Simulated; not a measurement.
# Calculated records

**ZnGaMo in the AlB2 type: phonon-mediated transition temperature**

Symmetry: P-6m2, No. 187, hexagonal system. The conventional cell has a = 4.272 Å, b = 4.272 Å, c = 2.711 Å, α = 90.00°, β = 90.00°, γ = 120.00°. Mo has 2 Mo at 2.71 Å and 6 Ga at 2.81 Å and 6 Zn at 2.81 Å nearest. Nearest to Ga lie 3 Zn at 2.47 Å and 2 Ga at 2.71 Å and 6 Mo at 2.81 Å. Zn has 3 Ga at 2.47 Å and 2 Zn at 2.71 Å and 6 Mo at 2.81 Å nearest. Farther neighbours are not listed.

* method: DFT PBEsol, scalar-relativistic, plane waves, PAW; PAW set soft_1
* program: unnamed code
* settings of one run: cutoff 420 eV, 6×6×9 k-mesh, Methfessel-Paxton occupations, smearing width 0.2 eV, 8×8×12 scattering mesh, 3×3×3 q-mesh, PAW set soft 1
* cost: 7 runs, 16 min in all on 4 threads of Arm Neoverse V2, shared host (the runs of this entry)
* notes: The structure was built from a prototype and need not be the compound’s stable phase. The resistivity is not converged: the component that moves most changes by 27 % between the two finest meshes at 300 K. The structure is a hand-built model. By the run’s own test λ is not converged in the fine mesh: it moves by 12 % between the two finest. The run’s transport test calls it not converged in the mesh; ρ(300 K) moves by 27 % in the component that moves most. These meshes are coarse. The compound is a prototype filled by a generator; whether it can be made, and whether it orders so, was not tested. μ* is a typed number, phonons are harmonic, and spin fluctuations are left out; at μ* = 0.13 McMillan’s formula turns 1 % in λ into about 17 % in Tc.
* meshes: q 3×3×3, k 6×6×9, scattering 8×8×12
* coupling constant λ: 0.288
* log mean phonon energy ħω_log: 17.3 meV
* Allen–Dynes Tc at μ* = 0.1: 0.0637 K
* Allen–Dynes Tc at μ* = 0.13: 0.00803 K
* anisotropic Eliashberg Tc at μ* = 0.1: 0.301 K
* anisotropic Eliashberg Tc at μ* = 0.13: 0.126 K

In the last run (PBEsol, q 3×3×3, k 6×6×9, scattering 8×8×12), with λ = 0.29 and ħω_log = 17.3 meV, Tc at μ* = 0.13 is 0.0080 K by McMillan's formula, 0.0080 K by Allen and Dynes's and 0.13 K by the anisotropic Eliashberg equations. The Allen–Dynes value of 0.064 K at μ* = 0.10 falls under a millikelvin at 0.16.

[Hosts, paths, dates, database ids (printed as entryN), source tags and the programs' standing remarks are cut or masked in the printed files.]
